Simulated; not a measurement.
# Stack of Ti2CO2 MXene under W2CCl2 MXene, shifted by a third of the diagonal in a perpendicular field

Wanted: the out-of-plane response of the stack of Ti2CO2 MXene under W2CCl2 MXene, shifted by a third of the diagonal. A positive field points along +c.

Method: plane-wave DFT, PBE-D4, built-in PAW, in the first sound run; inputs show where later runs differ.

Report form: the programs' logs are mostly left out.

## (1) The structure

The cell holds 10 atoms: 2 O, 2 Ti, 2 C, 2 Cl and 2 W. Cell: a = 3.113 Å, b = 3.113 Å, c = 58.006 Å, α = 90.0°, β = 90.0°, γ = 120.0°. Regions: layer 1: Ti2CO2 MXene, 5 atoms (2 O, 2 Ti and 1 C); layer 2: W2CCl2 MXene, 5 atoms (2 Cl, 2 W and 1 C). Vacuum lies along c.

## (2) Relaxing the slab

The starting cell is a guess, so the in-plane lattice and the atoms are relaxed first, with the slab cut off from its images along the normal.

Contents of input.yaml:

```yaml
crystal:
  lattice:
    - [3.112824, 0.0, 0.0]
    - [-1.556412, 2.6957846615, 0.0]
    - [0.0, 0.0, 58.0061850495]
  atoms:
    - { symbol: O, position: [0.3333333333, 0.6666666667, 0.3835797852] }
    - { symbol: Ti, position: [0.6666666667, 0.3333333333, 0.402513249], spin: 1.0 }
    - { symbol: C, position: [0.0, 0.0, 0.4236018985] }
    - { symbol: Ti, position: [0.3333333333, 0.6666666667, 0.444690548], spin: 1.0 }
    - { symbol: O, position: [0.6666666667, 0.3333333333, 0.4636240119] }
    - { symbol: Cl, position: [0.6666666667, 0.3333333333, 0.5153426346] }
    - { symbol: W, position: [0.0, 0.0, 0.5446215758] }
    - { symbol: C, position: [0.3333333333, 0.6666666667, 0.5658814247] }
    - { symbol: W, position: [0.6666666667, 0.3333333333, 0.5871412736] }
    - { symbol: Cl, position: [0.0, 0.0, 0.6164202148] }
  periodic: [true, true, false]
magnetization:
  spin_polarized: true
kpoints:
  mp_grid: { grid: [12, 12, 1] }
hamiltonian:
  xc: pbe
  dispersion: d4
scf:
  occupations: { method: fermi_dirac, width: 0.05 }
  convergence: { dr2_threshold: 1.0e-09 }
relax:
  f_tol: 0.004
  max_steps: 90
  cell: {}
output:
  write_potential: true
  write_density: true
  volumetric_format: npy
```

The run is started by

```
$ dft run input.yaml --threads 4 --pin off --max-ram 12288MiB --backend cpu --events-out ev --progress --plain --runs-dir out
```

Elapsed: 3.2 min, on 4 threads of Intel Xeon 6975P-C (Granite Rapids), shared host; peak memory 1.6 GiB; 13 min of CPU time.

Relaxation path:

```
step  energy less that of the first step (eV)  largest force component (eV/Å)  volume (Å³)
   1                                   0.0000                          3.5380       486.76
   2                                  -1.0248                          1.1271       458.67
   3                                  -1.1255                          0.5617       460.94
   4                                  -1.1454                          0.0877       459.94
   5                                  -1.1457                          0.0643       460.66
   6                                  -1.1458                          0.0301       460.73
   7                                  -1.1458                          0.0076       460.82
   8                                  -1.1458                          0.0017       460.95
  9*                                  -1.1366                          0.0014       460.95
  10                                  -1.1369                          0.0010       460.47
 11*                                  -1.1366                          0.0010       460.47
```

Relaxation steps marked * repeat the geometry before them on a plane-wave basis chosen anew for their cell, so energy and pressure can jump there.

The run keeps the 6 symmetry operations that it works with, so distortions that break them were not tested.

```
cell as run  before  after  change
      a (Å)   3.113  3.028  -2.7 %
      b (Å)   3.113  3.028  -2.7 %
```

The atoms that moved most (Å, along periodic axes as changes of fractional coordinates times the final cell, across vacuum about the mean position):

```
atom     dx     dy      dz  length
Cl10  0.000  0.000   0.337   0.337
  O5  0.000  0.000  -0.227   0.227
 Ti2  0.000  0.000  -0.195   0.195
  W9  0.000  0.000   0.118   0.118
  C8  0.000  0.000   0.117   0.117
  C3  0.000  0.000  -0.116   0.116
  W7  0.000  0.000   0.109   0.109
 Cl6  0.000  0.000  -0.094   0.094
```

Final coordinates:

```cif
data_structure
_symmetry_space_group_name_H-M 'P 1'
_symmetry_Int_Tables_number 1
_cell_length_a 3.0276
_cell_length_b 3.0276
_cell_length_c 58.0062
_cell_angle_alpha 90.000
_cell_angle_beta 90.000
_cell_angle_gamma 120.000
_cell_volume 460.47
loop_
_atom_site_label
_atom_site_type_symbol
_atom_site_fract_x
_atom_site_fract_y
_atom_site_fract_z
_atom_site_occupancy
O1 O 0.33333 0.66667 0.38359 1
Ti2 Ti 0.66667 0.33333 0.39915 1
C3 C 0.00000 0.00000 0.42161 1
Ti4 Ti 0.33333 0.66667 0.44384 1
O5 O 0.66667 0.33333 0.45971 1
Cl6 Cl 0.66667 0.33333 0.51372 1
W7 W 0.00000 0.00000 0.54649 1
C8 C 0.33333 0.66667 0.56790 1
W9 W 0.66667 0.33333 0.58918 1
Cl10 Cl 0.00000 0.00000 0.62223 1
```

This step gave:

| Quantity | Value |
| --- | --- |
| energy at zero smearing | -29572.7222 eV |

The lattice constant a goes from 3.113 to 3.028 Å.

## (3) Single point, field 0, start network

A sawtooth potential applies the field, turning back in the middle of the vacuum. With the dipole correction the typed value is the field outside the slab. The induced dipole is small, so the SCF threshold is tight.

The cell differs from the one that the last finished run ended in (c 58.006 → 31.842 Å).

Contents of input.yaml:

```yaml
crystal:
  lattice:
    - [3.0275958596, 0.0, 0.0]
    - [-1.5137979298, 2.6219749268, 0.0]
    - [0.0, 0.0, 31.8421423841]
  atoms:
    - { symbol: O, position: [0.3333333333, 0.6666666667, 0.2826442986] }
    - { symbol: Ti, position: [0.6666666667, 0.3333333333, 0.3109819217] }
    - { symbol: C, position: [0.0, 0.0, 0.3518934131] }
    - { symbol: Ti, position: [0.3333333333, 0.6666666667, 0.3923965287] }
    - { symbol: O, position: [0.6666666667, 0.3333333333, 0.4213074325] }
    - { symbol: Cl, position: [0.6666666667, 0.3333333333, 0.5196905052] }
    - { symbol: W, position: [0.0, 0.0, 0.5793973842] }
    - { symbol: C, position: [0.3333333333, 0.6666666667, 0.6183875347] }
    - { symbol: W, position: [0.6666666667, 0.3333333333, 0.6571501901] }
    - { symbol: Cl, position: [0.0, 0.0, 0.7173557014] }
kpoints:
  mp_grid: { grid: [18, 18, 1] }
  band_path:
    path: [[0, 0, 0], [0.5, 0, 0], [0.33333333, 0.33333333, 0], [0, 0, 0]]
    npoints: 16
hamiltonian:
  xc: pbe
  dispersion: d4
scf:
  occupations: { method: fermi_dirac, width: 0.02585 }
  convergence: { dr2_threshold: 1.0e-10 }
efield:
  axis: 3
  dipole_correction: true
  ramp_position: 0.97
  ramp_width: 0.06
  amplitude: 0
output:
  dos: { projected: true, e_range: [-6, 5] }
  bader: true
  write_potential: true
  write_density: true
  volumetric_format: npy
  elf: true
```

Run time: 30 s. Hardware: 4 threads; peak memory 1.1 GiB; 1.9 min of CPU time.

Numbers from this step:

```
energy at zero smearing        : -29572.7161 eV
work function, upper face      : 4.249 eV
work function, lower face      : 5.502 eV
dipole along the normal        : 0.05494 e·Å
step between the vacuum levels : -1.252 eV
```

Running mean over a fixed 2.5 Å (it still follows the layers) of the planar mean; the ramp of the sawtooth is left out. Electron's electrostatic potential energy less the Fermi level against z:

```
z (Å)  electron's electrostatic potential energy less the Fermi level (eV)
    4                                                                 5.50
    5                                                                 5.50
    6                                                                 5.50
    7                                                                 5.30
    8                                                                 1.30
    9                                                                -5.85
   10                                                                -10.0
   11                                                                -9.13
   12                                                                -9.96
   13                                                                -8.04
   14                                                                -1.97
   15                                                                 1.61
   16                                                                -3.12
   17                                                                -8.64
   18                                                                -12.5
   19                                                                -14.3
   20                                                                -14.5
   21                                                                -12.9
   22                                                                -11.2
   23                                                                -4.57
   24                                                               -0.209
   25                                                                 3.93
   26                                                                 4.24
   27                                                                 4.25
   28                                                                 4.25
```

The density of states has structure finer than the step of the table below, so its rows give means over 0.2 eV, whole bins alone (the curve runs from -6 to 0.89 eV). Peaks (eV: height): -5.75: 17.8, -5.50: 15.4, -5.28: 14.4, -4.81: 17.2, -4.76: 19.3, -4.62: 15.5, -4.40: 15.9.

Density of states against energy, zero at the Fermi level; means over each step:

energy (eV), density of states (states/eV a cell) and a bar from the least value:
```
     -5.8       11.1 ##########################
     -5.6       12.3 #############################
     -5.4       10.3 ########################
     -5.2        8.8 ####################
     -5.0        9.7 ######################
     -4.8       12.6 ##############################
     -4.6        8.0 ##################
     -4.4        8.3 ##################
     -4.2        4.9 #########
     -4.0        1.9 #
     -3.8        2.3 ##
     -3.6        3.2 #####
     -3.4        6.0 ############
     -3.2        4.9 #########
     -3.0        4.3 #######
     -2.8        4.1 #######
     -2.6        2.4 ##
     -2.4        3.7 ######
     -2.2        5.0 #########
     -2.0        4.5 ########
     -1.8        3.2 #####
     -1.6        2.4 ##
     -1.4        2.6 ###
     -1.2        1.8 #
     -1.0        1.5 
     -0.8        2.5 ###
     -0.6        2.3 ##
     -0.4        2.5 ###
     -0.2        4.8 #########
      0.0        2.9 ####
      0.2        5.2 ##########
      0.4        8.4 ###################
      0.6        6.2 #############
```

Projected DOS per atom over height of the atomic layer and energy from the Fermi level. Layers: O Ti C Ti O Cl W C W Cl from below.

Ten even steps from '_' (0.00 states/eV) to '@' (2.74 states/eV), each cell a mean:
```
__::__::____==__==__
__++__++__..**__**..
__..__..__..==__==__
__________..++..++..
____________--__--__
____________::__::__
____________..__..__
____::______..__..__
____::______..__..__
....++....__..__..__
....==....__________
__..--..__....__....
....::........__....
....::....--......--
..__..__....______..
__________::______::
**..__..**--..__..::
%%::..::%%::..__..::
@@==--==@@--..__..::
++::::::++==--==::++
++::__..======**==++
++::..::**--::--::--
```
Columns: height of the atomic layer (Å) from 9 to 22.8 (not evenly spaced); rows upwards: energy from the Fermi level (eV) from -5.96 to 0.88.

Electronic bands along the path, in eV, zero at the Fermi level:

```
  point  band 40  band 41  band 42  band 43  band 44  band 45  band 46  band 47
      Γ    -1.77    -1.41    -0.35    -0.35     0.26     0.26     0.34     0.34
halfway    -1.75    -1.69    -1.39    -0.43    -0.33     0.27     0.38     0.59
      M    -2.16    -1.86    -0.27    -0.01     1.16     1.31     1.43     1.88
halfway    -2.79    -2.46    -0.23     0.14     0.56     0.89     1.30     1.32
      K    -3.10    -1.55    -0.48    -0.43    -0.16     0.87     1.24     1.25
halfway    -2.46    -2.08    -1.86    -0.85     0.46     0.48     0.85     1.12
      Γ    -1.77    -1.41    -0.35    -0.35     0.26     0.26     0.34     0.34
```

Valence density in the ca plane at fractional y = 0.333, with atoms of Ti and O and Cl and W within 0.2 Å of it. It is the smooth field of the valence electrons, not physical close to the nuclei.

Values in e/Å³, 5 rows by 16 columns, each cell a mean:
```
0.0 0.0 0.0 0.0 0.0 0.0 0.3 2.8 0.6 0.2 1.1 1.1 0.1 0.8 1.2 0.4
0.0 0.0 0.0 0.0 0.0 0.0 0.7 7.7 1.2 0.2 2.8 3.3 0.1 1.1 1.1 0.4
0.0 0.0 0.0 0.0 0.0 0.0 0.3 3.0 0.6 0.2 1.1 1.2 0.1 0.8 1.2 0.3
0.0 0.0 0.0 0.0 0.0 0.0 0.4 0.3 0.4 0.5 0.4 0.1 0.0 0.2 0.3 0.5
0.0 0.0 0.0 0.0 0.0 0.0 0.4 0.3 0.4 0.5 0.4 0.1 0.0 0.1 0.3 0.6
```
Columns run along c (16.0 Å, from fractional 0.08 to 0.58 of the cell), rows up along a (3.0 Å). Atoms in or near the plane, at fractional coordinates: Ti at (0.31, 0.67), O at (0.42, 0.67), Cl at (0.52, 0.67).

ELF in the ca plane at fractional y = 0.333, with atoms of Ti and O and Cl and W within 0.2 Å of it. It is the smooth field of the valence electrons, not physical close to the nuclei.

Values, 5 rows by 16 columns, each cell a mean:
```
0.32 0.24 0.74 0.41 0.46 0.83 0.58 0.25 0.29 0.44 0.45 0.32 0.27 0.04 0.00 0.00
0.11 0.40 0.62 0.52 0.54 0.60 0.62 0.31 0.19 0.47 0.49 0.13 0.03 0.01 0.00 0.00
0.31 0.25 0.73 0.41 0.46 0.83 0.58 0.25 0.29 0.44 0.45 0.30 0.25 0.04 0.00 0.00
0.61 0.18 0.22 0.10 0.14 0.41 0.25 0.30 0.47 0.38 0.25 0.67 0.70 0.17 0.01 0.00
0.62 0.17 0.19 0.09 0.12 0.39 0.24 0.32 0.47 0.38 0.25 0.67 0.70 0.17 0.01 0.00
```
Columns run along c (16.0 Å, from fractional 0.35 to 0.85 of the cell), rows up along a (3.0 Å). Atoms in or near the plane, at fractional coordinates: O at (0.42, 0.67), Cl at (0.52, 0.67), W at (0.66, 0.67).

Electrostatic potential energy in the ca plane at fractional y = 0.333, with atoms of Ti and O and Cl and W within 0.2 Å of it. With pseudopotentials it is smooth inside the atoms' cores, unlike the true potential.

Ten even steps from '0' (-50 eV) to '9' (10 eV), each cell a mean:
```
99999875457899888779999986557887788874225789
99999842235899986226999972014888899850001689
99999742224899995004999961003789999840000589
99999853235899987336999973015888899851002689
99999875567898888889999997668887788875336889
99999988888888767899999999998876578888778888
99999998899888766899999999999865467888888987
99999988888888777899999999888876678888778888
```
Columns run along c (16.0 Å, from fractional 0.22 to 0.72 of the cell; values clipped at the 3rd and 97th percentile), rows up along a (3.0 Å). Atoms in or near the plane, at fractional coordinates: Ti at (0.31, 0.67), O at (0.42, 0.67), Cl at (0.52, 0.67), W at (0.66, 0.67).

The work function of the upper face is 4.25 eV.

## (4) Single point, field 0.1 V/Å

input.yaml: that of step 3 with these lines changed.

```diff
@@ -30,8 +30,6 @@
   dipole_correction: true
-  ramp_position: 0.97
-  ramp_width: 0.06
-  amplitude: 0
+  ramp_position: 0.9598
+  ramp_width: 0.0905
+  amplitude: 0.1
 output:
-  dos: { projected: true, e_range: [-6, 5] }
-  bader: true
   write_potential: true
@@ -39,2 +37 @@
   volumetric_format: npy
-  elf: true
```

Elapsed: 16 s, on 4 threads; peak memory 1 GiB; 64 s of CPU time.

The dipole is 0.122 e·Å, 0.0670 e·Å from its value without field.

## (5) Single point, field -0.1 V/Å

input.yaml: that of step 4 with these lines changed.

```diff
@@ -32,3 +32,3 @@
   ramp_width: 0.0905
-  amplitude: 0.1
+  amplitude: -0.1
 output:
```

It took 17 s on 4 threads; peak memory 1 GiB.

The dipole is -0.0121 e·Å, -0.0670 e·Å from its value without field.

## (6) Atoms held, field 0.2 V/Å

input.yaml: that of step 5 with these lines changed.

```diff
@@ -32,3 +32,3 @@
   ramp_width: 0.0905
-  amplitude: -0.1
+  amplitude: 0.2
 output:
```

The job ended after 16 s (4 threads; peak memory 1 GiB).

The dipole is 0.189 e·Å, 0.134 e·Å from its value without field.

## (7) Single point, field -0.2 V/Å

input.yaml: that of step 6 with these lines changed.

```diff
@@ -32,3 +32,3 @@
   ramp_width: 0.0905
-  amplitude: 0.2
+  amplitude: -0.2
 output:
```

Elapsed: 17 s, on 4 threads; peak memory 1 GiB; 68 s of CPU time.

The dipole is -0.0791 e·Å, -0.134 e·Å from its value without field.

## (8) Single point, field 0.35 V/Å

input.yaml: that of step 7 with these lines changed.

```diff
@@ -30,6 +30,8 @@
   dipole_correction: true
-  ramp_position: 0.9598
-  ramp_width: 0.0905
-  amplitude: -0.2
+  ramp_position: 0.9414
+  ramp_width: 0.1273
+  amplitude: 0.35
 output:
+  dos: { projected: true, e_range: [-6, 5] }
+  bader: true
   write_potential: true
@@ -37 +39,2 @@
   volumetric_format: npy
+  elf: true
```

It took 31 s on 4 threads; peak memory 1 GiB; 2 min of CPU time.

The dipole is 0.289 e·Å, 0.234 e·Å from its value without field.

(Part 1 of 2 ends here.)

[Logs are printed without paths, hosts, clocks, repeated set-up lines and the standing remarks that a program may print on its own settings, such as how far it seeks lower states.]

[Hosts, paths, dates, database ids (printed as entryN), source tags and the programs' standing remarks are cut or masked in the printed files.]

[Maps of the electrostatic potential energy from the program leave out the sawtooth potential of an applied field or a dipole correction, so their vacuum need not be flat; planar profiles and work functions include it.]

[The density of states shown here was stored with 400 of the rows of the run's finer table, so its peaks can read low, often by over a quarter, or be missed, and its means over a window can be off by a tenth or more.]
